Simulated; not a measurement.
# Electron–phonon scattering in TiB2 in the AlB2 type

Aim: how strongly do electrons couple to phonons in TiB2 in the AlB2 type, and what resistivity does that give?

Calculated with an electronic-structure code; DFT PBEsol, scalar-relativistic, plane waves, PAW; PAW set soft_1.

### 1. Set-up

Symmetry: P6/mmm, No. 191, hexagonal system. The conventional cell has a = 3.265 Å, b = 3.265 Å, c = 3.428 Å, α = 90.00°, β = 90.00°, γ = 120.00°. Nearest to Ti lie 12 B at 2.55 Å. Nearest to B lie 3 B at 1.89 Å and 6 Ti at 2.55 Å. Farther neighbours are not listed.

### 2. Rough relaxation

The start is far from rest, so a relaxation with loose thresholds does the first part.

Contents of input.yaml:

```yaml
crystal:
  lattice:
    - [3.26511, 0.0, 0.0]
    - [-1.63256, 2.82767, 0.0]
    - [0.0, 0.0, 3.42837]
  atoms:
    - { symbol: Ti, position: [0.0, 0.0, 0.0] }
    - { symbol: B, position: [0.33333333, 0.66666667, 0.5] }
    - { symbol: B, position: [0.66666667, 0.33333333, 0.5] }
kpoints:
  mp_grid: { grid: [9, 9, 6] }
hamiltonian:
  xc: pbesol
  pseudopotentials: { kind: paw, paw: { folder: soft_1 }, xc_functional: pbe }
scf:
  occupations: { method: gaussian, width: 0.1 }
output:
  forces: true
  stress: true
  eigenvalues: true
relax:
  adjacent_minimum: "off"
  f_tol: 0.05
  max_steps: 80
  cell: { stress_tol: 0.5 }
```

Run with:

```
$ dft run input.yaml --threads 4 --pin off --max-ram 12288MiB --backend cpu --events-out ev --progress --plain --runs-dir out
```

Numbers of over 12 decimals in the logs are rounded to 6 here.

Output:

```text
The last accepted step is kept in <dir> (removed where the run ends without a failure and the disk answers)
Engine: dft, x86_64-unknown-linux-gnu
Pseudopotentials: kind: paw
Pseudopotential: Ti, paw, valence charge 12, recommended cutoff 420 eV (normal), soft_1/Ti.paw
Pseudopotential: B, paw, valence charge 3, recommended cutoff 420 eV (normal), soft_1/B.paw
Functional definition: PBEsol
  exchange = pbesol_x
  correlation = pbesol_c
Crystal: 3 atoms, lattice volume = 31.653 Å³
Basis set: ecut = 420 eV, 635 PW (Γ), exchange–correlation on 48×48×48 points (8 copies of the dense FFT grid, shifted against one another)
Bands: 13, of which v1, the nominal top of the filled ones, is band 9 counted from 1 (8 counted from 0)
Symmetry: 24 space group operations
Space group: P6/mmm (ITA 191), of the structure as read, at distance tolerance 3.2e-5 Å
k-points: 48 of 486
Non-local potential: Ti, projectors of the file, l = 0: 3, l = 1: 2, l = 2: 3, l = 3: 1
Non-local potential: B, projectors of the file, l = 0: 2, l = 1: 2, l = 2: 1
PAW form: soft (Blöchl's): semilocal exchange-correlation on the pseudo side does not see the compensation charge
PAW frozen core: Ti, regenerated for the run's functional, and the local potential with it (the file was generated under x = pbe(κ = 0.804, μ = 0.219515), c = pbe(β = 0.066725))
PAW frozen core: B, regenerated for the run's functional, and the local potential with it (the file was generated under x = pbe(κ = 0.804, μ = 0.219515), c = pbe(β = 0.066725))
PAW one-centre angular grid: Ti, 590 points (default); XC on 64 Gauss nodes
PAW one-centre angular grid: B, 110 points (default); XC on 64 Gauss nodes
Initial density: superposition of atomic densities (chi_scale 0.1, normalization cell, long waves kept (reshape's long-wave potential 0.00 eV rms))
Initial wavefunctions: pseudopotential atomic-orbital guess
Functional: x = pbesol(κ = 0.804, μ = 0.123457), c = pbesol(β = 0.046)
SCF iter   1: F=—  HF=-2782.404950 eV  |F-HF|=—  |Δ(HF+E_count)|=         —  Δρ=8.27e-2  dr2=3.48e0  ethr=3.10e-3  ⟨swp⟩=4.2  Hψ=2927  notcnv=0
preconditioner: auto → none  [insulator: Δε(μ)=0.126 eV  Ē_g=7.943 eV  σ=0.100 eV  W_gap=0.51  n_scr=8 (ndim 8)  ℏωp=20.9 eV  f_vac=0.000  D(μ)=0.56/eV (n_scr^D=0)  ε∞_Penn≈7.9]
SCF iter   2: F=—  HF=-2781.660737 eV  |F-HF|=—  |Δ(HF+E_count)|=   7.44e-1  Δρ=1.44e-2  dr2=8.80e-2  ethr=3.10e-3  ⟨swp⟩=2.8  Hψ=1608  notcnv=0
SCF iter   3: F=—  HF=-2781.645338 eV  |F-HF|=—  |Δ(HF+E_count)|=   1.54e-2  Δρ=4.00e-3  dr2=2.32e-3  ethr=4.89e-4  ⟨swp⟩=2.0  Hψ=1018  notcnv=0
SCF iter   4: F=—  HF=-2781.645511 eV  |F-HF|=—  |Δ(HF+E_count)|=   1.73e-4  Δρ=6.94e-4  dr2=1.89e-4  ethr=1.29e-5  ⟨swp⟩=2.9  Hψ=1084  notcnv=0
SCF iter   5: F=—  HF=-2781.645495 eV  |F-HF|=—  |Δ(HF+E_count)|=   1.60e-5  Δρ=6.97e-5  dr2=1.48e-6  ethr=1.05e-6  ⟨swp⟩=2.2  Hψ=810  notcnv=0
SCF iter   6: F=—  HF=-2781.645478 eV  |F-HF|=—  |Δ(HF+E_count)|=   1.75e-5  Δρ=1.62e-5  dr2=5.64e-8  ethr=5.56e-10  ⟨swp⟩=5.0  Hψ=2799  notcnv=0
SCF iter   7: F=-2781.645478 eV  HF=-2781.645478 eV  |F-HF|=4.49e-9  |Δ(HF+E_count)|=   4.16e-9  Δρ=3.23e-6  dr2=4.76e-9  ethr=3.13e-10  ⟨swp⟩=2.1  Hψ=1903  notcnv=0
SCF 1 converged in 7 iterations: F = -2781.645478 eV  dr2 = 4.76e-9
  greatest PAW one-centre occupation: 0.998 electrons in one spin orbital (limit 2), on the Ti atom at site 0 (counted from 0), in its partial waves of l = 0
relax step   1: F+E_penalty+E_count = -2781.64547755 eV  Δ(F+E_penalty+E_count) = +0.000e0 eV  max|allowed force component| = 1.850e-17 eV/Å  Δτ_max = 0.0000 Å  P = -39.783 GPa  Ω = 31.653 Å³  (7 SCF iters, dr2 threshold 1.00e-7 eV, accepted)
Crystal: 3 atoms, lattice volume = 27.235 Å³
Basis set: ecut = 420 eV, 551 PW (Γ), exchange–correlation on 48×48×48 points (8 copies of the dense FFT grid, shifted against one another)
Initial density: handed on by an earlier stage of this run
Initial wavefunctions: those handed on with the density
iter 1 solved again at ethr=1.91e-3 eV; its pass at ethr=3.10e-3 eV (dr2=3.43e-1 eV) is discarded
SCF iter   1: F=—  HF=-2782.575189 eV  |F-HF|=—  |Δ(HF+E_count)|=         —  Δρ=2.67e-2  dr2=3.45e-1  ethr=1.91e-3  ⟨swp⟩=1.0  Hψ=4247  notcnv=0
preconditioner: auto → none  [insulator: Δε(μ)=0.106 eV  Ē_g=8.060 eV  σ=0.100 eV  W_gap=0.52  n_scr=8 (ndim 8)  ℏωp=22.5 eV  f_vac=0.000  D(μ)=0.26/eV (n_scr^D=0)  ε∞_Penn≈8.8]
SCF iter   2: F=—  HF=-2782.503480 eV  |F-HF|=—  |Δ(HF+E_count)|=   7.17e-2  Δρ=8.01e-3  dr2=3.27e-2  ethr=1.91e-3  ⟨swp⟩=2.0  Hψ=882  notcnv=0
SCF iter   3: F=—  HF=-2782.496215 eV  |F-HF|=—  |Δ(HF+E_count)|=   7.26e-3  Δρ=6.90e-4  dr2=3.67e-5  ethr=1.82e-4  ⟨swp⟩=1.3  Hψ=959  notcnv=0
SCF iter   4: F=—  HF=-2782.496264 eV  |F-HF|=—  |Δ(HF+E_count)|=   4.90e-5  Δρ=8.32e-5  dr2=5.92e-7  ethr=2.04e-7  ⟨swp⟩=2.1  Hψ=948  notcnv=0
iter 5 did not close the SCF: its close was put off for the readings that it lacked (scf_convergence_deferred on its scf_iter line)
SCF iter   5: F=-2782.496265 eV  HF=-2782.496265 eV  |F-HF|=3.56e-8  |Δ(HF+E_count)|=   1.33e-6  Δρ=1.38e-5  dr2=4.77e-8  ethr=3.29e-9  ⟨swp⟩=2.7  Hψ=1013  notcnv=0
SCF iter   6: F=-2782.496265 eV  HF=-2782.496265 eV  |F-HF|=1.04e-9  |Δ(HF+E_count)|=   1.75e-8  Δρ=2.19e-6  dr2=8.92e-10  ethr=2.65e-10  ⟨swp⟩=2.1  Hψ=2020  notcnv=0
SCF 2 converged in 6 iterations: F = -2782.496265 eV  dr2 = 8.92e-10
relax step   2: F+E_penalty+E_count = -2782.49626507 eV  Δ(F+E_penalty+E_count) = -8.508e-1 eV  max|allowed force component| = 2.097e-16 eV/Å  Δτ_max = 0.0000 Å  P = -18.785 GPa  Ω = 27.235 Å³  energy of the carried Pulay correction = +2.763e-3 eV  (6 SCF iters, dr2 threshold 3.00e-7 eV, accepted)
Crystal: 3 atoms, lattice volume = 24.253 Å³
Basis set: ecut = 420 eV, 455 PW (Γ), exchange–correlation on 48×48×48 points (8 copies of the dense FFT grid, shifted against one another)
iter 1 solved again at ethr=1.34e-3 eV; its pass at ethr=3.10e-3 eV (dr2=2.42e-1 eV) is discarded
SCF iter   1: F=—  HF=-2782.665620 eV  |F-HF|=—  |Δ(HF+E_count)|=         —  Δρ=2.42e-2  dr2=2.44e-1  ethr=1.34e-3  ⟨swp⟩=1.0  Hψ=4231  notcnv=0
preconditioner: auto → none  [insulator: Δε(μ)=0.196 eV  Ē_g=8.747 eV  σ=0.100 eV  W_gap=0.82  n_scr=8 (ndim 8)  ℏωp=23.8 eV  f_vac=0.000  D(μ)=0.18/eV (n_scr^D=0)  ε∞_Penn≈8.4]
SCF iter   2: F=—  HF=-2782.613530 eV  |F-HF|=—  |Δ(HF+E_count)|=   5.21e-2  Δρ=8.39e-3  dr2=3.04e-2  ethr=1.34e-3  ⟨swp⟩=2.1  Hψ=880  notcnv=0
SCF iter   3: F=—  HF=-2782.606466 eV  |F-HF|=—  |Δ(HF+E_count)|=   7.06e-3  Δρ=6.67e-4  dr2=3.32e-5  ethr=1.69e-4  ⟨swp⟩=1.7  Hψ=920  notcnv=0
SCF iter   4: F=—  HF=-2782.606508 eV  |F-HF|=—  |Δ(HF+E_count)|=   4.19e-5  Δρ=7.58e-5  dr2=1.51e-6  ethr=1.85e-7  ⟨swp⟩=2.9  Hψ=1229  notcnv=0
iter 5 did not close the SCF: its close was put off for the readings that it lacked (scf_convergence_deferred on its scf_iter line)
SCF iter   5: F=-2782.606507 eV  HF=-2782.606507 eV  |F-HF|=3.60e-8  |Δ(HF+E_count)|=   3.99e-7  Δρ=2.07e-5  dr2=6.82e-8  ethr=8.37e-9  ⟨swp⟩=2.0  Hψ=1022  notcnv=0
SCF iter   6: F=-2782.606507 eV  HF=-2782.606507 eV  |F-HF|=3.96e-10  |Δ(HF+E_count)|=   1.50e-8  Δρ=2.20e-6  dr2=6.42e-10  ethr=3.79e-10  ⟨swp⟩=2.2  Hψ=2270  notcnv=0
SCF 3 converged in 6 iterations: F = -2782.606507 eV  dr2 = 6.42e-10
relax step   3: F+E_penalty+E_count = -2782.60650732 eV  Δ(F+E_penalty+E_count) = -1.102e-1 eV  max|allowed force component| = 6.939e-17 eV/Å  Δτ_max = 0.0000 Å  P = +10.052 GPa  Ω = 24.253 Å³  energy of the carried Pulay correction = +4.875e-3 eV  (6 SCF iters, dr2 threshold 3.00e-7 eV, accepted)
[...]
relax step   4: F+E_penalty+E_count = -2782.63184776 eV  Δ(F+E_penalty+E_count) = -2.534e-2 eV  max|allowed force component| = 2.159e-16 eV/Å  Δτ_max = 0.0000 Å  P = -0.381 GPa  Ω = 25.163 Å³  energy of the carried Pulay correction = +4.206e-3 eV  (6 SCF iters, dr2 threshold 3.00e-7 eV, accepted)
[...]
relax step   5: F+E_penalty+E_count = -2782.63225147 eV  Δ(F+E_penalty+E_count) = -4.037e-4 eV  max|allowed force component| = 3.701e-16 eV/Å  Δτ_max = 0.0000 Å  P = -0.062 GPa  Ω = 25.110 Å³  energy of the carried Pulay correction = +4.246e-3 eV  (6 SCF iters, dr2 threshold 3.00e-7 eV, accepted)
[...]
relax step   6: F+E_penalty+E_count = -2782.63235971 eV  Δ(F+E_penalty+E_count) = -1.082e-4 eV  max|allowed force component| = 2.683e-16 eV/Å  Δτ_max = 0.0000 Å  P = -0.001 GPa  Ω = 25.112 Å³  energy of the carried Pulay correction = +4.244e-3 eV  (6 SCF iters, dr2 threshold 3.00e-7 eV, accepted)
Initial wavefunctions: pseudopotential atomic-orbital guess (no wavefunctions were taken with the density)
iter 1 solved again at ethr=1.32e-8 eV; its pass at ethr=3.10e-3 eV (dr2=2.38e-6 eV) is discarded
SCF iter   1: F=—  HF=-2782.629687 eV  |F-HF|=—  |Δ(HF+E_count)|=         —  Δρ=2.75e-4  dr2=1.89e-6  ethr=1.32e-8  ⟨swp⟩=2.5  Hψ=4724  notcnv=0
preconditioner: auto → none  [insulator: Δε(μ)=0.233 eV  Ē_g=8.251 eV  σ=0.100 eV  W_gap=0.83  n_scr=8 (ndim 8)  ℏωp=23.4 eV  f_vac=0.000  D(μ)=0.13/eV (n_scr^D=0)  ε∞_Penn≈9.1]
SCF iter   2: F=—  HF=-2782.629689 eV  |F-HF|=—  |Δ(HF+E_count)|=   1.95e-6  Δρ=1.41e-4  dr2=5.94e-7  ethr=1.05e-8  ⟨swp⟩=2.2  Hψ=1037  notcnv=0
SCF iter   3: F=—  HF=-2782.629690 eV  |F-HF|=—  |Δ(HF+E_count)|=   1.07e-6  Δρ=7.48e-6  dr2=1.10e-8  ethr=3.30e-9  ⟨swp⟩=2.9  Hψ=989  notcnv=0
iter 4 did not close the SCF: its close was put off for the readings that it lacked (scf_convergence_deferred on its scf_iter line)
SCF iter   4: F=-2782.629690 eV  HF=-2782.629690 eV  |F-HF|=5.96e-11  |Δ(HF+E_count)|=   2.86e-9  Δρ=1.57e-6  dr2=2.28e-10  ethr=6.12e-11  ⟨swp⟩=2.0  Hψ=1010  notcnv=0
iter 5 did not close the SCF: its close was put off for the readings that it lacked (scf_convergence_deferred on its scf_iter line)
SCF iter   5: F=-2782.629690 eV  HF=-2782.629690 eV  |F-HF|=2.73e-12  |Δ(HF+E_count)|=  1.03e-10  Δρ=1.77e-7  dr2=4.83e-12  ethr=1.27e-12  ⟨swp⟩=2.3  Hψ=1034  notcnv=0
SCF iter   6: F=-2782.629690 eV  HF=-2782.629690 eV  |F-HF|=0.00e0  |Δ(HF+E_count)|=  1.36e-12  Δρ=1.82e-8  dr2=1.77e-14  ethr=1.00e-12  ⟨swp⟩=1.2  Hψ=1452  notcnv=0
SCF 7 converged in 6 iterations: F = -2782.629690 eV  dr2 = 1.77e-14
relax step   7: F+E_penalty+E_count = -2782.62969022 eV  Δ(F+E_penalty+E_count) = +2.669e-3 eV  max|allowed force component| = 2.683e-16 eV/Å  Δτ_max = 0.0000 Å  P = -0.053 GPa  Ω = 25.112 Å³  stress off target by 5.71e-2 GPa  SCF on the basis re-selected at this cell (its energy is not comparable with the rows above)  (6 SCF iters)
basis re-selected at this cell: Δ(F+E_penalty+E_count) = +2.669e-3 eV, ΔP = -0.052 GPa vs the last step (what re-selecting the basis moved, of the pressure what is left beyond the Pulay correction that the steps carried, after the strain that the cell walked since its last selection, with what the two solves' SCF thresholds leave and, on support functions, any second-order correction that the steps lacked; it is no m [...]
SCF converged after 6 iterations
Free energy (F): -2782.629690 eV
Harris-Foulkes:  -2782.629690 eV  (|F-HF|=0.00e0)
Internal energy: -2782.629064 eV  (E = F + TS)
E sigma→0 (E₀):  -2782.629377 eV
Entropy (-TS):   -0.000626 eV (-0.209 meV/atom)
Fermi energy:    15.415525 eV
--- Per-component energies (eV) ---
  E_band       = -88.871815
  E_kinetic    = 384.667178
  E_local      = -828.880778  (includes V_loc(G=0)·N_el)
  E_nonlocal   = 77.202907
  E_hartree    = 341.469393
  E_xc         = -183.847605
  E_vxc        = -226.489786  (∫ρ·V_xc dr)
  E_paw        = -1167.224469  (= ΣΔE_a)
  E_vpaw       = -178.310041  (= ΣTr[D̂ρ^β])
  E_aug_tail   = -0.000080  (compensation charges beyond the density's cutoff)
  E_ewald      = -1406.184415
  E_core_change = 0.168806  (= ΣΔE_core)
  E_smearing   = -0.000626  (= −TS)
  E_closure    = 0.000000  (closes the sum)
  Σ components = -2782.629690   (vs F -2782.629690, Δ=0.00e0)
--- Forces (eV/Å), atoms counted from 1 ---
  atom   1  Ti     0.00000000     0.00000000     0.00000000
  atom   2  B      0.00000000     0.00000000    -0.00000000
  atom   3  B      0.00000000    -0.00000000     0.00000000
  max |Σ_I F_I| component: 3.70e-17 eV/Å
--- Stress (GPa, compression-positive) ---
       -0.057059       0.000000       0.000000
        0.000000      -0.057059       0.000000
        0.000000       0.000000      -0.045014
  P = ⅓ Tr σ = -0.0530 GPa (-0.530 kbar)
--- Band table (eV; the first three rows and the last of 48) ---
  k-point 0: bands = [... 5 lower, 12.6380, 12.6380, 13.1657, 13.1808, 17.3308, 17.3308, 19.2090, 19.2090]
  k-point 1: bands = [... 5 lower, 10.9546, 12.9419, 12.9419, 15.0406, 16.5126, 16.5126, 18.5609, 18.5609]
  k-point 2: bands = [... 5 lower, 8.7855, 13.8125, 13.8125, 15.4848, 15.4848, 16.5153, 17.0671, 17.0671]
  k-point 47: bands = [... 5 lower, 6.7274, 9.6244, 12.1334, 12.1334, 18.0118, 19.8306, 19.8306, 20.0177]
--- Relaxed structure (6 steps of the walk, 6 accepted, 1 SCFs on fresh bases) ---
  F+E_penalty+E_count = -2782.62969022 eV   max|allowed force component| = 2.683e-16 eV/Å   (the final SCF, on the basis selected at the relaxed cell)
  cell:  # Å, volume = 25.1117 Å³
    - [3.018416, 2.668643314326578e-6, -8.895147965560485e-18]
    - [-1.509210, 2.614024, 4.447580793534814e-18]
    - [-9.339914660614087e-18, 0, 3.182641]
  atoms:
    - { symbol: Ti, position: [0, 0, 0] }
    - { symbol: B, position: [0.333333, 0.666667, 0.5] }
    - { symbol: B, position: [0.666667, 0.333333, 0.5] }
```

The job ended after 2.9 s (4 threads of Intel Xeon at 2.60GHz (Ice Lake), shared host; peak memory 0.38 GiB).

Step by step:

| step | energy less that of the first step (eV) | largest force component (eV/Å) | pressure (GPa) | volume (Å³) |
| --- | --- | --- | --- | --- |
| 1 | 0.0000 | 0.0000 | -39.78 | 31.65 |
| 2 | -0.8508 | 0.0000 | -18.78 | 27.24 |
| 3 | -0.9610 | 0.0000 | 10.05 | 24.25 |
| 4 | -0.9864 | 0.0000 | -0.38 | 25.16 |
| 5 | -0.9868 | 0.0000 | -0.06 | 25.11 |
| 6 | -0.9869 | 0.0000 | 0.00 | 25.11 |
| 7* | -0.9842 | 0.0000 | -0.05 | 25.11 |

Relaxation steps marked * repeat the geometry before them on a plane-wave basis chosen anew for their cell, so energy and pressure can jump there.

Forces are held to the 24 operations that the run works with; a distortion that breaks them can't arise in this run.

| conventional cell, symmetrised | before | after | change |
| --- | --- | --- | --- |
| a (Å) | 3.265 | 3.018 | -7.6 % |
| b (Å) | 3.265 | 3.018 | -7.6 % |
| c (Å) | 3.428 | 3.183 | -7.2 % |
| volume (Å³/atom) | 10.55 | 8.37 | -20.7 % |

The relaxed structure:

```
Ti B
1.0
     3.01842    0.00000    0.00000
    -1.50921    2.61402    0.00000
     0.00000    0.00000    3.18264
Ti B
1 2
Direct
  0.00000 0.00000 0.00000
  0.33333 0.66667 0.50000
  0.66667 0.33333 0.50000
```

Numbers from this step:

| Property | Result |
| --- | --- |
| pressure | -0.05304 GPa |
| volume per atom | 8.371 Å³/atom |
| metallic on mesh | yes |
| gap on the k-mesh | 0 eV |

The largest force is now zero by symmetry and the largest stress component 0.057 GPa.

### 3. Relaxation

The structure is brought to rest under this functional.

input.yaml, the sections that differ from step 2:

```yaml
crystal:
  lattice:
    - [3.0184160988, 2.6686e-06, 0.0]
    - [-1.5092103605, 2.6140236864, 0.0]
    - [0.0, 0.0, 3.1826411073]
  atoms:
    - { symbol: Ti, position: [0.0, 0.0, 0.0] }
    - { symbol: B, position: [0.3333333333, 0.6666666667, 0.5] }
    - { symbol: B, position: [0.6666666667, 0.3333333333, 0.5] }
kpoints:
  mp_grid: { grid: [12, 12, 10] }
relax:
  adjacent_minimum: "off"
  f_tol: 0.005
  max_steps: 80
  cell: { stress_tol: 0.05 }
# hamiltonian, scf, output: as in step 2
```

Output:

```text
[the first part of the log is left out]
  E_paw        = -1167.222857  (= ΣΔE_a)
  E_vpaw       = -178.306833  (= ΣTr[D̂ρ^β])
  E_aug_tail   = -0.000080  (compensation charges beyond the density's cutoff)
  E_ewald      = -1406.144605
  E_core_change = 0.168806  (= ΣΔE_core)
  E_smearing   = -0.002500  (= −TS)
  E_closure    = 0.000000  (closes the sum)
  Σ components = -2782.630003   (vs F -2782.630003, Δ=0.00e0)
[...]
--- Stress (GPa, compression-positive) ---
       -0.025578       0.000000      -0.000000
       -0.000000      -0.025578       0.000000
       -0.000000       0.000000      -0.036773
  P = ⅓ Tr σ = -0.0293 GPa (-0.293 kbar)
--- Band table (eV; the first three rows and the last of 114) ---
[...]
--- Relaxed structure (2 steps of the walk, 2 accepted, 1 SCFs on fresh bases) ---
[...]
cell:  # Å, volume = 25.1139 Å³
    - [3.017376, 2.6676947840783014e-6, 0]
    - [-1.508690, 2.613123, 0]
    - [0, 0, 3.185111]
  atoms:
    - { symbol: Ti, position: [0, 0, 0] }
    - { symbol: B, position: [0.333333, 0.666667, 0.500000] }
    - { symbol: B, position: [0.666667, 0.333333, 0.500000] }
```

It took 2.1 s on 4 threads; peak memory 0.42 GiB; 7 s of CPU time.

Little changed from the start: no atom moved by 0.005 Å and no cell edge by 0.1 %.

This step gave:

| Item | Value |
| --- | --- |
| pressure | -0.02931 GPa |

The largest force is now zero by symmetry and the largest stress component 0.037 GPa.

### 4. Tight relaxation

No force is left; the cell is relaxed once more with another smearing and tight thresholds.

input.yaml, the sections that differ from step 3:

```yaml
crystal:
  lattice:
    - [3.0173761578, 2.6677e-06, 0.0]
    - [-1.5086903892, 2.6131230716, 0.0]
    - [0.0, 0.0, 3.1851108934]
  atoms:
    - { symbol: Ti, position: [0.0, 0.0, 0.0] }
    - { symbol: B, position: [0.3333333333, 0.6666666667, 0.5] }
    - { symbol: B, position: [0.6666666667, 0.3333333333, 0.5] }
kpoints:
  mp_grid: { grid: [12, 12, 8] }
scf:
  occupations: { method: methfessel_paxton, width: 0.2 }
relax:
  adjacent_minimum: "off"
  f_tol: 0.001
  max_steps: 60
  cell: { stress_tol: 0.01 }
# hamiltonian, output: as in step 3
```

Output:

```text
[the first part of the log is left out]
  E_paw        = -1167.221904  (= ΣΔE_a)
  E_vpaw       = -178.305130  (= ΣTr[D̂ρ^β])
  E_aug_tail   = -0.000078  (compensation charges beyond the density's cutoff)
  E_ewald      = -1406.154170
  E_core_change = 0.168806  (= ΣΔE_core)
  E_smearing   = -0.000301  (= −TS)
  E_closure    = 0.000000  (closes the sum)
  Σ components = -2782.628363   (vs F -2782.628363, Δ=0.00e0)
[...]
--- Stress (GPa, compression-positive) ---
       -0.006818      -0.000000       0.000000
       -0.000000      -0.006818       0.000000
        0.000000       0.000000      -0.006234
  P = ⅓ Tr σ = -0.0066 GPa (-0.066 kbar)
--- Band table (eV; the first three rows and the last of 95) ---
[...]
--- Relaxed structure (3 steps of the walk, 3 accepted, 1 SCFs on fresh bases) ---
[...]
cell:  # Å, volume = 25.1134 Å³
    - [3.016746, 2.6671451538556977e-6, 0.0]
    - [-1.508375, 2.612577, 0.0]
    - [0.0, 0.0, 3.186379]
  atoms:
    - { symbol: Ti, position: [0, 0, 0.0] }
    - { symbol: B, position: [0.333333, 0.666667, 0.5] }
    - { symbol: B, position: [0.666667, 0.333333, 0.5] }
```

Wall time 2.2 s (4 threads); peak memory 0.42 GiB.

Little changed from the start: no atom moved by 0.005 Å and no cell edge by 0.1 %.

Numbers from this step:

* pressure: -0.006623 GPa

The largest force is now zero by symmetry and the largest stress component 0.0068 GPa, small enough for phonons.

(Continued in part 2 of 3.)

[Logs are printed without paths, hosts, clocks, repeated set-up lines and the standing remarks that a program may print on its own settings, such as how far it seeks lower states.]

[Hosts, paths, dates, database ids (printed as entryN), source tags and the programs' standing remarks are cut or masked in the printed files.]
